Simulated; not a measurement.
# Band gap of MoSO (2H monolayer (Janus)) from density functionals to GW

What gap does each level of theory give for MoSO (2H monolayer (Janus)), and in what time?

Program: an electronic-structure code. Level of theory: density functionals, hybrids and G0W0, plane waves, PAW. Results are calculated unless marked as measured.

### Step 1. Set-up

The cell holds 3 atoms: 1 Mo, 1 O and 1 S. Its edges and angles: a = 3.000 Å, b = 3.000 Å, c = 28.800 Å, α = 90.0°, β = 90.0°, γ = 120.0°. Vacuum lies along c.

The structure was relaxed with PBE. The runs that relaxed it are not among those shown. The Coulomb interaction is cut off across the vacuum.

The logs state that the PAW files were generated under PBE.

### Step 2. PBE on the 9×9×1 mesh

Levels along a band path and on the mesh show where this functional puts the band edges.

This step: DFT, PBE, plane waves, PAW; PAW set soft_1.

File input.yaml:

```yaml
crystal:
  lattice:
    - [3.0000149636, 0.0, 0.0]
    - [-1.5000074818, 2.5980891702, 0.0]
    - [0.0, 0.0, 28.8]
  atoms:
    - { symbol: Mo, position: [0.3333333333, 0.6666666667, 0.5083329186] }
    - { symbol: O, position: [0.6666666667, 0.3333333333, 0.5482210235] }
    - { symbol: S, position: [0.6666666667, 0.3333333333, 0.4517789765] }
  periodic: [true, true, false]
kpoints:
  mp_grid: { grid: [9, 9, 1] }
  band_path:
    path:
      - [0, 0, 0]
      - [0.5, 0, 0]
      - [0.3333333333333, 0.3333333333333, 0]
      - [0, 0, 0]
    npoints: 10
hamiltonian:
  xc: pbe
  pseudopotentials: { kind: paw, paw: { folder: soft_1 } }
scf:
  occupations: { method: fermi_dirac, width: 0.02 }
  n_extra_bands: 5
output:
  eigenvalues: true
  forces: true
  stress: true
  write_density: true
  write_potential: true
  elf: true
  volumetric_format: npy
```

Launch:

```
dft run input.yaml --threads 4 --pin off --max-ram 17510MiB --backend cpu --events-out ev --progress --plain --runs-dir out
```

Numbers of over 12 decimals in the logs are rounded to 6 here.

What it wrote:

```text
scf.n_extra_bands = 5 over 13 filled bands (N_el = 26.0): the run solves 18 bands
Engine: dft, aarch64-unknown-linux-gnu
Pseudopotentials: kind: paw
Pseudopotential: Mo, paw, valence charge 14, recommended cutoff 420 eV (normal), soft_1/Mo.paw
Pseudopotential: O, paw, valence charge 6, recommended cutoff 420 eV (normal), soft_1/O.paw
Pseudopotential: S, paw, valence charge 6, recommended cutoff 420 eV (normal), soft_1/S.paw
Functional definition: PBE
  parameter kappa = 0.804
  parameter beta = 0.066725
  exchange = pbe_x(kappa = kappa, mu = beta*pi^2/3)
  correlation = pbe_c(beta = beta)
Crystal: 3 atoms, lattice volume = 224.476 Å³
Basis set: ecut = 420 eV, 4249 PW (Γ), exchange–correlation on 48×48×400 points (8 copies of the dense FFT grid, shifted against one another)
Bands: 18, of which v1, the nominal top of the filled ones, is band 13 counted from 1 (12 counted from 0)
Symmetry: 6 space group operations
Space group: P3m1 (ITA 156), of the structure as read, at distance tolerance 6.1e-5 Å
k-points: 12 of 81 (time reversal used)
Non-local potential: Mo, projectors of the file, l = 0: 3, l = 1: 2, l = 2: 2, l = 3: 1
Non-local potential: O, projectors of the file, l = 0: 2, l = 1: 2, l = 2: 1
Non-local potential: S, projectors of the file, l = 0: 2, l = 1: 2, l = 2: 1
PAW form: soft (Blöchl's): semilocal exchange-correlation on the pseudo side does not see the compensation charge
PAW one-centre angular grid: Mo, 590 points (default); XC on 64 Gauss nodes
PAW one-centre angular grid: O, 110 points (default); XC on 64 Gauss nodes
PAW one-centre angular grid: S, 110 points (default); XC on 64 Gauss nodes
Initial density: superposition of atomic densities (neutral atoms: chi_scale 0, normalization atom)
Initial wavefunctions: pseudopotential atomic-orbital guess
Functional: x = pbe(κ = 0.804, μ = 0.219515), c = pbe(β = 0.066725)
SCF iter   1: F=—  HF=-6430.268215 eV  |F-HF|=—  |Δ(HF+E_count)|=         —  Δρ=7.08e-2  dr2=1.43e1  ethr=3.10e-3  ⟨swp⟩=16.8  Hψ=2364  notcnv=0
preconditioner: auto → none  [insulator: Δε(μ)=1.979 eV  Ē_g=11.692 eV  σ=0.020 eV  W_gap=1.00  n_scr=16 (ndim 8)  ℏωp=10.5 eV  f_vac=0.774  D(μ)=0.00/eV (n_scr^D=0)  ε∞_Penn≈1.8]
SCF iter   2: F=—  HF=-6433.889357 eV  |F-HF|=—  |Δ(HF+E_count)|=    3.62e0  Δρ=1.44e-1  dr2=7.80e1  ethr=3.10e-3  ⟨swp⟩=6.9  Hψ=1001  notcnv=0  defer=12  recentre
preconditioner: auto → LDOS  [insulator: Δε(μ)=0.166 eV  Ē_g=9.359 eV  σ=0.020 eV  W_gap=0.83  n_scr=16 (ndim 8)  ℏωp=10.5 eV  f_vac=0.781  D(μ)=1.05/eV (n_scr^D=8)  ε∞_Penn≈2.3  β→1.0]
SCF iter   3: F=—  HF=-6427.925052 eV  |F-HF|=—  |Δ(HF+E_count)|=    5.96e0  Δρ=3.63e-2  dr2=4.75e0  ethr=3.10e-3  ⟨swp⟩=5.2  Hψ=854  notcnv=0  defer=6
SCF iter   4: F=—  HF=-6427.083036 eV  |F-HF|=—  |Δ(HF+E_count)|=   8.42e-1  Δρ=1.15e-2  dr2=6.16e-1  ethr=3.10e-3  ⟨swp⟩=4.0  Hψ=613  notcnv=0  defer=12
SCF iter   5: F=—  HF=-6427.116298 eV  |F-HF|=—  |Δ(HF+E_count)|=   3.33e-2  Δρ=9.16e-3  dr2=1.35e0  ethr=2.37e-3  ⟨swp⟩=4.0  Hψ=474  notcnv=0  defer=12
SCF iter   6: F=—  HF=-6426.991697 eV  |F-HF|=—  |Δ(HF+E_count)|=   1.25e-1  Δρ=2.33e-3  dr2=2.92e-2  ethr=2.37e-3  ⟨swp⟩=3.2  Hψ=331  notcnv=0  defer=12
SCF iter   7: F=—  HF=-6426.993618 eV  |F-HF|=—  |Δ(HF+E_count)|=   1.92e-3  Δρ=1.23e-3  dr2=5.10e-3  ethr=1.12e-4  ⟨swp⟩=4.1  Hψ=606  notcnv=0  defer=11
SCF iter   8: F=—  HF=-6426.992766 eV  |F-HF|=—  |Δ(HF+E_count)|=   8.52e-4  Δρ=2.83e-4  dr2=1.40e-4  ethr=1.96e-5  ⟨swp⟩=3.7  Hψ=490  notcnv=0  defer=11
SCF iter   9: F=—  HF=-6426.992753 eV  |F-HF|=—  |Δ(HF+E_count)|=   1.27e-5  Δρ=8.80e-5  dr2=1.58e-5  ethr=5.40e-7  ⟨swp⟩=3.9  Hψ=465  notcnv=0  defer=11
SCF iter  10: F=—  HF=-6426.992737 eV  |F-HF|=—  |Δ(HF+E_count)|=   1.65e-5  Δρ=2.27e-5  dr2=4.75e-7  ethr=6.08e-8  ⟨swp⟩=3.6  Hψ=456  notcnv=0  defer=11
SCF iter  11: F=-6426.992737 eV  HF=-6426.992737 eV  |F-HF|=1.92e-8  |Δ(HF+E_count)|=   1.81e-7  Δρ=5.91e-6  dr2=5.31e-8  ethr=3.85e-10  ⟨swp⟩=30.8  Hψ=2941  notcnv=0
SCF 1 converged in 11 iterations: F = -6426.992737 eV  dr2 = 5.31e-8
[...]
NSCF: frozen V_eff on 31 k-points
WARN: The output density's exchange-correlation potential varies sharply where the density is thin. Do not read a vacuum level from v_tot or v_xc, or from such a field of the output density. On a cell that repeats whose density bears no net charge and no dipole along the vacuum's axis use v_es (v_loc + v_h of the components); under efield.dipole_correction with no amplitude use v_es + v_field, which holds any externa [...]
SCF converged after 11 iterations
Free energy (F): -6426.992737 eV
Harris-Foulkes:  -6426.992737 eV  (|F-HF|=1.92e-8)
Internal energy: -6426.992737 eV  (E = F + TS)
E sigma→0 (E₀):  -6426.992737 eV
Fermi energy:    -5.260533 eV
--- Per-component energies (eV) ---
  E_band       = -610.369474
  E_kinetic    = 695.030479
  E_local      = -48305.094490  (includes V_loc(G=0)·N_el)
  E_nonlocal   = 233.637531
  E_hartree    = 23685.113296
  E_xc         = -336.587028
  E_vxc        = -393.600566  (∫ρ·V_xc dr)
  E_paw        = -3981.606249  (= ΣΔE_a)
  E_vpaw       = -210.581177  (= ΣTr[D̂ρ^β])
  E_aug_tail   = 0.000820  (compensation charges beyond the density's cutoff)
  E_ewald      = 21582.512904
  E_smearing   = -0.000000  (= −TS)
  E_closure    = 0.000000  (closes the sum)
  Σ components = -6426.992737   (vs F -6426.992737, Δ=0.00e0)
--- Forces (eV/Å), atoms counted from 1 ---
  atom   1  Mo    -0.00000000    -0.00000000    -0.00013884
  atom   2  O      0.00000000    -0.00000000     0.00009535
  atom   3  S     -0.00000000    -0.00000000    -0.00000475
  max |Σ_I F_I| component: 4.82e-5 eV/Å
--- 2D stress c σ (N/m, compression-positive) ---
       -0.002765       0.000000       0.000000
       -0.000000      -0.002765      -0.000000
        0.000000       0.000000       0.000000
  P = ½ c Tr σ = -0.0028 N/m
--- Band table (eV; the first three rows and the last of 12) ---
  k-point 0: bands = [... 9 lower, -9.0329, -8.0058, -8.0058, -5.7974, -3.7565, -3.7565, -3.1667, -3.1667, ... 1 higher]
  k-point 1: bands = [... 9 lower, -9.1391, -8.2193, -8.1751, -6.0317, -3.8541, -3.7084, -3.4874, -3.0407, ... 1 higher]
  k-point 2: bands = [... 9 lower, -9.8557, -8.4209, -8.3562, -6.7236, -4.1232, -3.8311, -3.3201, -2.5294, ... 1 higher]
  k-point 11: bands = [... 9 lower, -10.5553, -9.6032, -8.8161, -6.8374, -4.7098, -3.0239, -2.5180, -1.8240, ... 1 higher]
```

It took 4 s on 4 threads of Arm Neoverse V2, shared host; peak memory 0.49 GiB.

This step gave:

- filled bands: 13
- gap: 1.088 eV
- valence top at: Γ
- conduction bottom at: K
- least direct gap: 2.041 eV
- cell height: 28.80 Å
- thickness between outer atoms: 2.778 Å
- ionisation potential (top face): 6.680 eV
- electron affinity (top face): 5.592 eV

Over mesh and path the gap is 1.088 eV, from k = Γ to k = (0.333, 0.333, 0.000). The least direct gap found is 2.041 eV, at k = Γ. The program's warnings for this run: xc potential rough in thin density.

### Step 3. PBE+SOC on the 9×9×1 mesh

This run has two-component orbitals with spin-orbit coupling.

This step: DFT, PBE with spin-orbit coupling, plane waves, PAW; PAW set soft_1.

input.yaml, the sections that differ from step 2:

```yaml
hamiltonian:
  xc: pbe
  pseudopotentials: { kind: paw_fr, paw: { folder: soft_1 } }
scf:
  occupations: { method: fermi_dirac, width: 0.02 }
  n_extra_bands: 10
magnetization:
  noncollinear: true
  spin_orbit: true
output:
  eigenvalues: true
  forces: true
  stress: true
# crystal, kpoints: as in step 2
```

What it wrote:

```text
[...]
non-collinear run that drives no moment, with spin-orbit: no starting moment large enough to seed its density (crystal.atoms[].spin), no starting occupations that ask for one, no magnetisation constraint and no magnetic field, so the semilocal B_xc is pinned to zero
Crystal: 3 atoms, lattice volume = 224.476 Å³
Basis set: ecut = 420 eV, 4249 PW (Γ), exchange–correlation on 48×48×400 points (8 copies of the dense FFT grid, shifted against one another)
Bands: 36, of which v1, the nominal top of the filled ones, is band 26 counted from 1 (25 counted from 0)
Symmetry: 6 space group operations + 6 with time reversal
[...]
k-points: 12 of 81 (time reversal used)
Projection manifold: j_resolved (fully-relativistic pseudo-atomic orbitals)
[...]
Fermi energy:    -5.260687 eV
[...]
--- Forces (eV/Å), atoms counted from 1 ---
  atom   1  Mo     0.00000000    -0.00000000     0.00108834
  atom   2  O      0.00000000    -0.00000000     0.00046873
  atom   3  S      0.00000000    -0.00000000    -0.00155967
  max |Σ_I F_I| component: 2.60e-6 eV/Å
--- 2D stress c σ (N/m, compression-positive) ---
       -0.001401       0.000000       0.000000
        0.000000      -0.001401       0.000000
        0.000000       0.000000       0.000000
  P = ½ c Tr σ = -0.0014 N/m
--- Band table (eV; the first three rows and the last of 12) ---
  k-point 0: bands = [... 22 lower, -7.9914, -7.9914, -5.7963, -5.7963, -3.7616, -3.7616, -3.7532, -3.7532, ... 6 higher]
  k-point 1: bands = [... 22 lower, -8.1811, -8.1550, -6.0318, -6.0294, -3.8983, -3.8285, -3.7277, -3.6736, ... 6 higher]
  k-point 2: bands = [... 22 lower, -8.3543, -8.3280, -6.7303, -6.7148, -4.1641, -4.0877, -3.8386, -3.8223, ... 6 higher]
  k-point 11: bands = [... 22 lower, -8.8270, -8.8067, -6.9060, -6.7662, -4.7138, -4.7084, -3.0516, -3.0001, ... 6 higher]
[key lines of the parts left out:]
SCF converged after 11 iterations
Magnetization: |M| = 0.0000 μB,  M = (+0.0000, +0.0000, +0.0000) μB
Free energy (F): -6428.167008 eV
```

It took 17 s on 4 threads; peak memory 1 GiB; 65 s of CPU time.

This step gave:

- filled bands: 26
- gap: 1.083 eV
- valence top at: Γ
- conduction bottom at: K
- least direct gap: 2.028 eV
- cell height: 28.80 Å
- thickness between outer atoms: 2.778 Å
- ionisation potential (top face): 6.678 eV
- electron affinity (top face): 5.596 eV

Over mesh and path the gap is 1.083 eV, from k = Γ to k = (0.333, 0.333, 0.000). The least direct gap found is 2.028 eV, at k = (0.050, 0.000, 0.000). PBE+SOC against PBE: 1.083 − 1.088 = −0.005 eV, with the same mesh, set of files (read in its fully relativistic form for the spin-orbit run) and cutoff, and both edges at the same k points.

### Step 4. r2SCAN on the 9×9×1 mesh

r2SCAN is a meta-GGA: it depends on the kinetic-energy density as well as on the density and its gradient.

This step: DFT, r2SCAN, plane waves, PAW; PAW set soft_1.

input.yaml, the sections that differ from step 3:

```yaml
kpoints:
  mp_grid: { grid: [9, 9, 1] }
  band_path:
    path: [[0.0, 0.0, 0.0], [0.5, 0.0, 0.0], [0.3333333333, 0.3333333333, 0.0]]
    npoints: 1
hamiltonian:
  xc: r2scan
  pseudopotentials: { kind: paw, paw: { folder: soft_1 } }
scf:
  occupations: { method: fixed }
  n_extra_bands: 5
# crystal, output: as in step 3
# magnetization: removed
```

What it wrote:

```text
[...]
Crystal: 3 atoms, lattice volume = 224.476 Å³
Basis set: ecut = 500 eV, 5817 PW (Γ), exchange–correlation on 96×96×864 points (64 copies of the dense FFT grid, shifted against one another)
Bands: 18, of which v1, the nominal top of the filled ones, is band 13 counted from 1 (12 counted from 0)
Symmetry: 6 space group operations
[...]
k-point 0: bands = [... 9 lower, -9.4159, -8.3448, -8.3448, -6.0305, -3.7849, -3.7849, -3.2208, -3.2208, ... 1 higher]
  k-point 1: bands = [... 9 lower, -9.5293, -8.5655, -8.5180, -6.2723, -3.8927, -3.7670, -3.5045, -3.0633, ... 1 higher]
  k-point 2: bands = [... 9 lower, -10.2617, -8.7840, -8.7093, -6.9783, -4.1770, -3.9176, -3.3123, -2.5181, ... 1 higher]
  k-point 11: bands = [... 9 lower, -10.9789, -9.9856, -9.2184, -7.0997, -4.8504, -3.0345, -2.5406, -1.7685, ... 1 higher]
[key lines of the parts left out:]
SCF converged after 11 iterations
Free energy (F): -6443.561777 eV
Fermi energy:    -6.030457 eV
P = ½ c Tr σ = -1.2638 N/m
```

Wall time 5.8 s (4 threads); peak memory 0.89 GiB.

This step gave:

```yaml
gap: 1.180 eV
valence_top_at: Γ
conduction_bottom_at: K
least_direct_gap: 2.246 eV
ionisation_potential_top_face: 6.964 eV
electron_affinity_top_face: 5.784 eV
```

Over mesh and listed points the gap is 1.180 eV, from k = Γ to k = (0.333, 0.333, 0.000). The least direct gap found is 2.246 eV, at k = Γ. r2SCAN against PBE: 1.180 − 1.088 = +0.092 eV. The runs also differ in plane-wave cutoff (420 eV and 500 eV), so how much of this comes from the functional alone is not known. The program's warnings for this run: metallic iterate.

### Step 5. HSE06 on the 6×6×1 mesh

HSE06 mixes in a quarter of exact exchange at short range.

This step: DFT, HSE06, plane waves, PAW; PAW set soft_1.

Edit input.yaml of step 4 so:

```diff
@@ -11,3 +11,3 @@
 kpoints:
-  mp_grid: { grid: [9, 9, 1] }
+  mp_grid: { grid: [6, 6, 1] }
   band_path:
@@ -16,3 +16,3 @@
 hamiltonian:
-  xc: r2scan
+  xc: hse06
   pseudopotentials: { kind: paw, paw: { folder: soft_1 } }
@@ -21,5 +21,4 @@
   n_extra_bands: 5
+  convergence: { dr2_threshold: 1.0e-10 }
 output:
   eigenvalues: true
-  forces: true
-  stress: true
```

What it wrote:

```text
[...]
davidson cushion auto → on  (no smearing: the cushion is to keep the highest requested band from converging to the state above it; pin scf.eigensolver.cushion to override)
Crystal: 3 atoms, lattice volume = 224.476 Å³
Basis set: ecut = 420 eV, 4249 PW (Γ)
Bands: 18, of which v1, the nominal top of the filled ones, is band 13 counted from 1 (12 counted from 0)
Symmetry: 6 space group operations
[...]
k-points: 7 of 36 (time reversal used)
[...]
k-point 0: bands = [... 9 lower, -10.0595, -8.8000, -8.8000, -6.3819, -3.5037, -3.5037, -2.9191, -2.9191, ... 1 higher]
  k-point 1: bands = [... 9 lower, -10.4577, -9.2507, -9.1256, -7.0097, -3.8429, -3.5900, -3.1922, -2.4420, ... 1 higher]
  k-point 2: bands = [... 9 lower, -11.6929, -9.5528, -9.0595, -7.9454, -3.9094, -3.7204, -2.5046, -1.5743, ... 1 higher]
  k-point 6: bands = [... 9 lower, -11.8374, -10.7200, -9.8839, -7.4432, -4.7471, -2.7135, -2.1563, -1.3250, ... 1 higher]
  the weakly bound empty levels are not read free of the cell's end (exact_exchange)
[key lines of the parts left out:]
Free energy (F): -6429.029041 eV
Fermi energy:    -6.381891 eV
```

Elapsed: 32 s, on 4 threads; peak memory 2.5 GiB; 1.8 min of CPU time.

Numbers from this step:

| Item | Value |
| --- | --- |
| gap | 1.635 eV |
| valence top at | Γ |
| conduction bottom at | K |
| least direct gap | 2.696 eV |
| ionisation potential (top face) | 7.419 eV |
| electron affinity (top face) | 5.784 eV |
| exact-exchange fraction | 0.25 |

Over mesh and listed points the gap is 1.635 eV, from k = Γ to k = (0.333, 0.333, 0.000). The least direct gap found is 2.696 eV, at k = (0.333, 0.333, 0.000). HSE06 against PBE: 1.635 − 1.088 = +0.547 eV. The runs also differ in mesh (9×9×1 and 6×6×1), so how much of this comes from the functional alone is not known. The program's warnings for this run: metallic iterate.

### Step 6. PBE0 on the 6×6×1 mesh

PBE0 mixes in a quarter of exact exchange at all distances.

This step: DFT, PBE0, plane waves, PAW; PAW set soft_1.

Edit input.yaml of step 5 so:

```diff
@@ -16,3 +16,3 @@
 hamiltonian:
-  xc: hse06
+  xc: pbe0
   pseudopotentials: { kind: paw, paw: { folder: soft_1 } }
@@ -21,3 +21,2 @@
   n_extra_bands: 5
-  convergence: { dr2_threshold: 1.0e-10 }
 output:
```

What it wrote:

```text
[...]
Crystal: 3 atoms, lattice volume = 224.476 Å³
Basis set: ecut = 420 eV, 4249 PW (Γ)
Bands: 18, of which v1, the nominal top of the filled ones, is band 13 counted from 1 (12 counted from 0)
Symmetry: 6 space group operations
[...]
k-points: 7 of 36 (time reversal used)
[...]
k-point 0: bands = [... 9 lower, -10.4697, -9.1813, -9.1813, -6.7392, -3.1477, -3.1477, -2.5562, -2.5562, ... 1 higher]
  k-point 1: bands = [... 9 lower, -10.8650, -9.6425, -9.5136, -7.3819, -3.4898, -3.2353, -2.8301, -2.0697, ... 1 higher]
  k-point 2: bands = [... 9 lower, -12.0986, -9.9528, -9.4496, -8.3368, -3.5463, -3.3685, -2.1336, -1.1945, ... 1 higher]
  k-point 6: bands = [... 9 lower, -12.2510, -11.1228, -10.2848, -7.8076, -4.4225, -2.3478, -1.7760, -0.9430, ... 1 higher]
  the weakly bound empty levels are not read free of the cell's end (exact_exchange)
[key lines of the parts left out:]
Free energy (F): -6428.900750 eV
Fermi energy:    -6.739216 eV
```

Elapsed: 28 s, on 4 threads; peak memory 2.5 GiB; 1.7 min of CPU time.

Numbers from this step:

- gap: 2.317 eV
- valence top at: Γ
- conduction bottom at: K
- least direct gap: 3.385 eV
- ionisation potential (top face): 7.784 eV
- electron affinity (top face): 5.467 eV
- exact-exchange fraction: 0.25

Over mesh and listed points the gap is 2.317 eV, from k = Γ to k = (0.333, 0.333, 0.000). The least direct gap found is 3.385 eV, at k = (0.333, 0.333, 0.000). PBE0 against HSE06: 2.317 − 1.635 = +0.682 eV, with the same mesh, files and cutoff, and both edges at the same k points. The program's warnings for this run: metallic iterate.

(Continued in part 2 of 2.)

[Paths, hosts, dates, memory and timing lines, banners, echoed tables and standing remarks are left out of the program output.]

[Logs are printed without paths, hosts, clocks, repeated set-up lines and the standing remarks that a program may print on its own settings, such as how far it seeks lower states.]

[Runs of the session that timed out or met a known fault of the program may be left out.]

[Cells called generated may have been cut or substituted from an entry of the Crystallography Open Database or the Materials Project.]

[Hosts, paths, dates, database ids (printed as entryN), source tags and the programs' standing remarks are cut or masked in the printed files.]
